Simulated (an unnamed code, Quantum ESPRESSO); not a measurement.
# Work function of Cu(111), 5 layers, part 2 of 6

How much energy does it take to lift an electron out of Cu(111), 5 layers, and how far do the settings matter?

Quantum ESPRESSO 7.5; plane-wave DFT, PBE, GBRV ultrasoft pseudopotentials; cross-check by the unnamed code with PAW datasets.

So far. Step 2 (Relaxing the ions):  On the free atoms the largest force ends at 0.012 eV/Å.

## 3. Self-consistent run

One self-consistent run gives the Fermi level and the density from which pp.x builds the potential.

The input, scf.in:

```
&control
  prefix = 'scf'
  outdir = './out'
  pseudo_dir = './pseudo'
  calculation = 'scf'
  tprnfor = .true.
/
&system
  ibrav = 0
  nat = 5
  ntyp = 1
  ecutwfc = 40
  ecutrho = 200
  occupations = 'smearing'
  smearing = 'mv'
  degauss = 0.02
/
&electrons
  conv_thr = 1e-07
  mixing_beta = 0.4
  electron_maxstep = 120
  mixing_mode = 'local-TF'
/
ATOMIC_SPECIES
  Cu  63.5460  cu_pbe_v1.2.uspp.F.UPF
CELL_PARAMETERS angstrom
  2.55265548008344 0.00000000000000 0.00000000000000
  1.27632774004172 2.21066449286182 0.00000000000000
  0.00000000000000 0.00000000000000 24.33693788709819
ATOMIC_POSITIONS crystal
  Cu  0.666666493462 0.666667013077 0.328718427761
  Cu  0.000000000000 0.000000000000 0.414359213880
  Cu  0.333333275598 0.333333448803 0.499999989511
  Cu  0.666666493462 0.666667013077 0.585640775631
  Cu  0.000000000000 0.000000000000 0.671281561750
K_POINTS automatic
  12 12 1 0 0 0
```

Run with:

```bash
$ OMP_NUM_THREADS=1 mpirun -n 4 pw.x -nk 4 -in scf.in > scf.out
```

The log of the run:

```text
[banner, memory and clock lines left out]
Program PWSCF v.7.5 starts
[citation notice left out]

[...]
Message from routine setup:
[...]
bravais-lattice index     =            0
     lattice parameter (alat)  =       4.8238  a.u.
     unit-cell volume          =     926.7820 (a.u.)^3
     number of atoms/cell      =            5
     number of atomic types    =            1
     number of electrons       =        95.00
     number of Kohn-Sham states=           58
     kinetic-energy cutoff     =      40.0000  Ry
     charge density cutoff     =     200.0000  Ry
     scf convergence threshold =      1.0E-07
     mixing beta               =       0.4000
     number of iterations used =            8  local-TF  mixing
     Exchange-correlation= SLA  PW   PBE  PBE
                           (   1   4   3   4   0   0   0)

[...]
PseudoPot. # 1 for Cu read from file:
     ./pseudo/cu_pbe_v1.2.uspp.F.UPF
     Pseudo is Ultrasoft + core correction, Zval = 19.0
     Generated by new atomic code, or converted to UPF format
     Using radial grid of  867 points,  6 beta functions with:
                l(1) =   0
                l(2) =   0
                l(3) =   1
                l(4) =   1
                l(5) =   2
                l(6) =   2
     Q(r) pseudized with  8 coefficients,  rinner =    1.150   1.150   1.150
                                                       1.150   1.150

     atomic species   valence    mass     pseudopotential
     Cu               19.00    63.54600     Cu( 1.00)

     12 Sym. Ops., with inversion, found ( 6 have fractional translation)

[...]
number of k points=    19  Marzari-Vanderbilt smearing, width (Ry)=  0.0200
[...]
Dense  grid:    44175 G-vectors     FFT dimensions: (  24,  24, 216)

     Smooth grid:    31685 G-vectors     FFT dimensions: (  24,  24, 192)

     Initial potential from superposition of free atoms

     starting charge      90.0000, renormalised to      95.0000

     negative rho (up, down):  1.698E-04 0.000E+00
     Starting wfcs are   65 randomized atomic wfcs

     Self-consistent Calculation

     iteration #  1     ecut=    40.00 Ry     beta= 0.40
     Davidson diagonalization with overlap
     ethr =  1.00E-02,  avg # of iterations =  6.8

     negative rho (up, down):  3.465E-02 0.000E+00

     total energy              =   -2012.81125329 Ry
     estimated scf accuracy    <      58.62225076 Ry

     iteration #  2     ecut=    40.00 Ry     beta= 0.40
[...]
negative rho (up, down):  1.251E-02 0.000E+00

[...]
total energy              =   -2018.81811419 Ry
     estimated scf accuracy    <       0.24921052 Ry

     iteration #  3     ecut=    40.00 Ry     beta= 0.40
[...]
negative rho (up, down):  8.766E-04 0.000E+00

[...]
total energy              =   -2018.83858086 Ry
     estimated scf accuracy    <       0.14002783 Ry

     iteration #  4     ecut=    40.00 Ry     beta= 0.40
[...]
negative rho (up, down):  7.409E-05 0.000E+00

[...]
total energy              =   -2018.84661576 Ry
     estimated scf accuracy    <       0.04613153 Ry

     iteration #  5     ecut=    40.00 Ry     beta= 0.40
[...]
negative rho (up, down):  4.407E-04 0.000E+00

[...]
total energy              =   -2018.84396980 Ry
     estimated scf accuracy    <       0.03531193 Ry

     iteration #  6     ecut=    40.00 Ry     beta= 0.40
[...]
negative rho (up, down):  5.784E-05 0.000E+00

[...]
total energy              =   -2018.84627727 Ry
     estimated scf accuracy    <       0.03790720 Ry

[...]
iteration # 16     ecut=    40.00 Ry     beta= 0.40
[...]
negative rho (up, down):  6.516E-05 0.000E+00

[...]
total energy              =   -2018.84085177 Ry
     estimated scf accuracy    <       0.00000316 Ry

     iteration # 17     ecut=    40.00 Ry     beta= 0.40
[...]
negative rho (up, down):  8.764E-05 0.000E+00

[...]
total energy              =   -2018.84085224 Ry
     estimated scf accuracy    <       0.00000017 Ry

     iteration # 18     ecut=    40.00 Ry     beta= 0.40
[...]
negative rho (up, down):  8.048E-05 0.000E+00

[...]
total energy              =   -2018.84085223 Ry
     estimated scf accuracy    <       0.00000041 Ry

     iteration # 19     ecut=    40.00 Ry     beta= 0.40
[...]
negative rho (up, down):  8.157E-05 0.000E+00

[...]
End of self-consistent calculation

          k = 0.0000 0.0000 0.0000 (  3921 PWs)   bands (ev):

  -108.3140-108.3134-108.2731-108.0299-108.0299 -65.7344 -65.7012 -65.6636
   -65.6636 -65.6630 -65.6630 -65.6561 -65.6035 -65.6035 -65.3983 -65.3983
   -65.3983 -65.3983 -65.3825 -65.3824  -4.8904  -4.0189  -2.6742  -1.4141
    -0.9015   1.1197   1.1394   1.2429   1.2429   1.3083   1.3322   1.3322
     1.3358   1.3358   1.5770   1.5770   1.6002   1.6002   1.6679   2.0877
     2.0877   2.1414   2.1414   2.3562   2.3562   2.5848   2.5848   2.6751
     2.6751   3.2269   3.9034   8.3550   8.7748   9.1815  10.5104  10.7418
    12.9299  13.2208

          k = 0.0000 0.0962 0.0000 (  3935 PWs)   bands (ev):

  -108.3134-108.3128-108.2725-108.0293-108.0293 -65.7327 -65.7008 -65.6700
   -65.6692 -65.6651 -65.6645 -65.6551 -65.6088 -65.6049 -65.4039 -65.4038
   -65.3997 -65.3997 -65.3819 -65.3819  -4.6668  -3.8019  -2.4698  -1.2291
    -0.7505   1.0165   1.0561   1.1836   1.2686   1.2984   1.3161   1.3269
     1.3912   1.4103   1.5023   1.5596   1.5899   1.6362   1.6744   2.0198
     2.0333   2.1603   2.1714   2.2958   2.3562   2.3649   2.5840   2.6597
     2.6785   3.6851   4.4812   8.5354   8.9856   9.3615  10.7017  10.9415
    13.1401  13.4076

[...]
the Fermi energy is     4.2224 ev

!    total energy              =   -2018.84085228 Ry
     estimated scf accuracy    <       0.00000005 Ry
     smearing contrib. (-TS)   =      -0.00011482 Ry
     internal energy E=F+TS    =   -2018.84073746 Ry

     The total energy is F=E-TS. E is the sum of the following terms:
     one-electron contribution =  -15785.25790218 Ry
     hartree contribution      =    7909.09308010 Ry
     xc contribution           =    -193.97232843 Ry
     ewald contribution        =    6051.29641305 Ry

     convergence has been achieved in  19 iterations

     negative rho (up, down):  8.157E-05 0.000E+00

     Forces acting on atoms (cartesian axes, Ry/au):

     atom    1 type  1   force =     0.00000000    0.00000000   -0.00020811
     atom    2 type  1   force =     0.00000000    0.00000000   -0.00037975
     atom    3 type  1   force =     0.00000000    0.00000000    0.00000000
     atom    4 type  1   force =     0.00000000   -0.00000000    0.00037975
     atom    5 type  1   force =     0.00000000    0.00000000    0.00020811

     Total force =     0.000612     Total SCF correction =     0.000537
     SCF correction compared to forces is large: reduce conv_thr to get better values

[...]
```

Read from the output:

* Fermi energy: 4.222 eV

The run needed 19 iterations to bring the estimated error under 1e-07 Ry; the largest force on any atom, held or free, is 0.01 eV/Å.

## 4. Electrostatic potential

plot_num = 11 writes the bare and Hartree potential. It leaves out exchange and correlation, which fade slowly, so it flattens close to the surface.

The input, pot.in:

```
&inputpp
  prefix = 'scf'
  outdir = './out'
  filplot = 'pot.dat'
  plot_num = 11
/
```

Run with:

```bash
$ OMP_NUM_THREADS=1 mpirun -n 4 pp.x -in pot.in > pot.out
```

The log of the run:

```text
[banner, memory and clock lines left out]
Program POST-PROC v.7.5 starts

          URL

     ./out/scf.save/

     IMPORTANT: XC functional enforced from input :
     Exchange-correlation= PBE
                           (   1   4   3   4   0   0   0)
     Any further DFT definition will be discarded
     Please, verify this is what you really want

     negative rho (up, down):  8.157E-05 0.000E+00

     Calling punch_plot, plot_num =  11
     Writing data to file  pot.dat
     Message from routine chdens:
     namelist plot not found or invalid, exiting
```

This step gave:

```
work function of the upper face                                       : 4.776 eV
slope of the potential above                                          : 2.17e-4 eV/Å
upper vacuum line continued to the top atoms, over the Fermi level    : 4.775 eV
work function of the lower face                                       : 4.776 eV
slope of the potential below                                          : -1.57e-4 eV/Å
lower vacuum line continued to the bottom atoms, over the Fermi level : 4.775 eV
```

The potential energy, planar mean oscillates, so the rows of the table below give means over windows of 2.14 Å about each position, cut where the curve ends. Its maxima inside the range that stand out by 2 % of the span (Å: eV): 9.0: -0.0173, 11.2: 0.00236, 13.2: 0.00243, 15.3: -0.0172. Its minima: 8.0: -24.2, 10.0: -24.1, 12.2: -24.2, 14.3: -24.1, 16.3: -24.2.

Electrostatic potential energy of an electron; zero at the Fermi level. Table of potential energy, planar mean by z; means over each step:

| z (Å) | potential energy, planar mean (eV) |
| --- | --- |
| 1.07 | 4.78 |
| 3.21 | 4.78 |
| 5.35 | 4.65 |
| 7.49 | -8.26 |
| 9.63 | -9.98 |
| 11.77 | -9.86 |
| 13.91 | -9.91 |
| 16.05 | -9.71 |
| 18.19 | 3.75 |
| 20.33 | 4.77 |
| 22.47 | 4.78 |

Electrostatic potential energy in the ca plane at fractional y = 0.000, with atoms of Cu within 0.2 Å of it. With pseudopotentials it is smooth inside the atoms' cores, unlike the true potential.

Ten even steps from '0' (-83 eV) to '9' (5 eV), each cell a mean:
```
99999999999720179999999999998300699999999999
99999999999864589999999999998645899999999999
99999988899988899988899888899988999999999999
99999987789999999887899877899999999999999999
99999988899998999988899888899989999999999999
99999998899976789988999988999867899999999999
99999999999820279999999999998401699999999999
99999999999700069999999999997200589999999999
```
Columns run along c (16.0 Å, from fractional 0.22 to 0.88 of the cell; values clipped at the 3rd and 97th percentile), rows up along a (2.6 Å). Atoms in or near the plane, at fractional coordinates: Cu at (0.41, 0.00), Cu at (0.67, 0.00).

The vacuum is flat to 0.2 meV/Å, so its level is well defined. Inside the slab the curve depends on the local part of the pseudopotentials; only the vacuum level has a meaning of its own.

## 5. Planar and running averages

A running mean over one period damps the atomic wiggles and leaves the mean of this pseudopotential's potential.

The input, avg.in:

```
1
pot.dat
1.0
467
3
3.9386323312
```

Run with:

```bash
$ OMP_NUM_THREADS=1 average.x < avg.in > avg.out
```

The log of the run:

```text
[banner, memory and clock lines left out]
Program AVERAGE v.7.5 starts

          URL

     Reading header from file  pot.dat
     Reading data from file  pot.dat
     Output written to file avg.dat

[...]
```

This step gave:

```
average.x's running mean inside the slab, on the run's own zero                  : -5.825 eV
mean potential by an exact Fourier window inside the slab, on the run's own zero : -5.824 eV
```

The potential energy (planar mean) oscillates, so the rows of the table below give means over windows of 2.14 Å about each position, cut where the curve ends. Its maxima inside the range that stand out by 2 % of the span (Å: eV): 9.0: -0.0156, 11.2: 0.00479, 13.2: 0.00486, 15.3: -0.0156. Its minima: 8.0: -24.1, 10.1: -24.3, 12.2: -24.2, 14.3: -24.3, 16.3: -24.1.

Electrostatic potential energy of an electron; zero at the Fermi level; window 2.0842 Å. Table of potential energy by z; means over each step:

| z (Å) | planar mean (eV) | running mean (eV) |
| --- | --- | --- |
| 1.07 | 4.78 | 4.78 |
| 3.21 | 4.78 | 4.77 |
| 5.35 | 4.65 | 4.43 |
| 7.49 | -8.27 | -6.30 |
| 9.63 | -9.96 | -10.1 |
| 11.77 | -9.86 | -10.0 |
| 13.91 | -9.91 | -10.1 |
| 16.05 | -9.71 | -9.52 |
| 18.19 | 3.75 | 2.24 |
| 20.33 | 4.77 | 4.77 |
| 22.47 | 4.78 | 4.78 |

Where the running mean is not flat inside, average.x's window, rounded to the grid, doesn't match the period exactly.

## 6. Density by pp.x

plot_num = 0 writes the valence density.

The input, rho.in:

```
&inputpp
  prefix = 'scf'
  outdir = './out'
  filplot = 'rho.dat'
  plot_num = 0
/
```

Run with:

```bash
$ OMP_NUM_THREADS=1 mpirun -n 4 pp.x -in rho.in > rho.out
```

The log of the run:

```text
[banner, memory and clock lines left out]
Program POST-PROC v.7.5 starts

          URL

     ./out/scf.save/

     IMPORTANT: XC functional enforced from input :
     Exchange-correlation= PBE
                           (   1   4   3   4   0   0   0)
     Any further DFT definition will be discarded
     Please, verify this is what you really want

     negative rho (up, down):  8.157E-05 0.000E+00

     Calling punch_plot, plot_num =   0
     Writing data to file  rho.dat
     Message from routine chdens:
     namelist plot not found or invalid, exiting
```

This step gave:

| Property | Result |
| --- | --- |
| electrons by integration | 95.00 e |

The valence density, planar mean oscillates, so the rows of the table below give means over windows of 2.08 Å about each position, cut where the curve ends. Its maxima inside the range that stand out by 2 % of the span (Å: e/Å³): 8.0: 4.97, 10.1: 4.83, 12.2: 4.97, 14.2: 4.83, 16.3: 4.97. Its minima: 9.0: 0.244, 11.2: 0.246, 13.2: 0.246, 15.3: 0.244.

Mean over planes. The valence density, planar mean by z; means over each step:

| z (Å) | valence density, planar mean (e/Å³) |
| --- | --- |
| 3.12 | 1.5e-5 |
| 5.20 | 0.00312 |
| 7.28 | 1.38 |
| 9.36 | 1.61 |
| 11.44 | 1.61 |
| 13.52 | 1.61 |
| 15.60 | 1.61 |
| 17.68 | 0.253 |
| 19.76 | 6.2e-4 |
| 21.84 | 0 |

Valence density in the ca plane at fractional y = 0.000, with atoms of Cu within 0.2 Å of it. It is the smooth field of the valence electrons, not physical close to the nuclei.

Ten steps, logarithmic in the rise over the least value, from '0' (0 e/Å³) to '9' (61 e/Å³), each cell a mean:
```
00000000000268620000000000001587300000000000
00000001100135310001000011001344100000000000
00000011110011100011100111100111000000000000
00000012210000000112100122100000000000000000
00000011110011100111100111100011000000000000
00000001100123210011100011000122100000000000
00000000000157620000000000001576200000000000
00000000000279831000000000002698310000000000
```
Columns run along c (16.0 Å, from fractional 0.22 to 0.88 of the cell), rows up along a (2.6 Å). Atoms in or near the plane, at fractional coordinates: Cu at (0.41, 0.00), Cu at (0.67, 0.00).

The density integrates to 95.000 electrons, as the 95 of the input ask.

(Part 2 of 6 ends here.)

[Logs are printed without paths, hosts, clocks, repeated set-up lines and the standing remarks that a program may print on its own settings, such as how far it seeks lower states.]

[Hosts, paths, dates, database ids (printed as entryN), source tags and the programs' standing remarks are cut or masked in the printed files.]

[Maps of the electrostatic potential energy from the unnamed code leave out the sawtooth potential of an applied field or a dipole correction, so their vacuum need not be flat; planar profiles and work functions include it.]
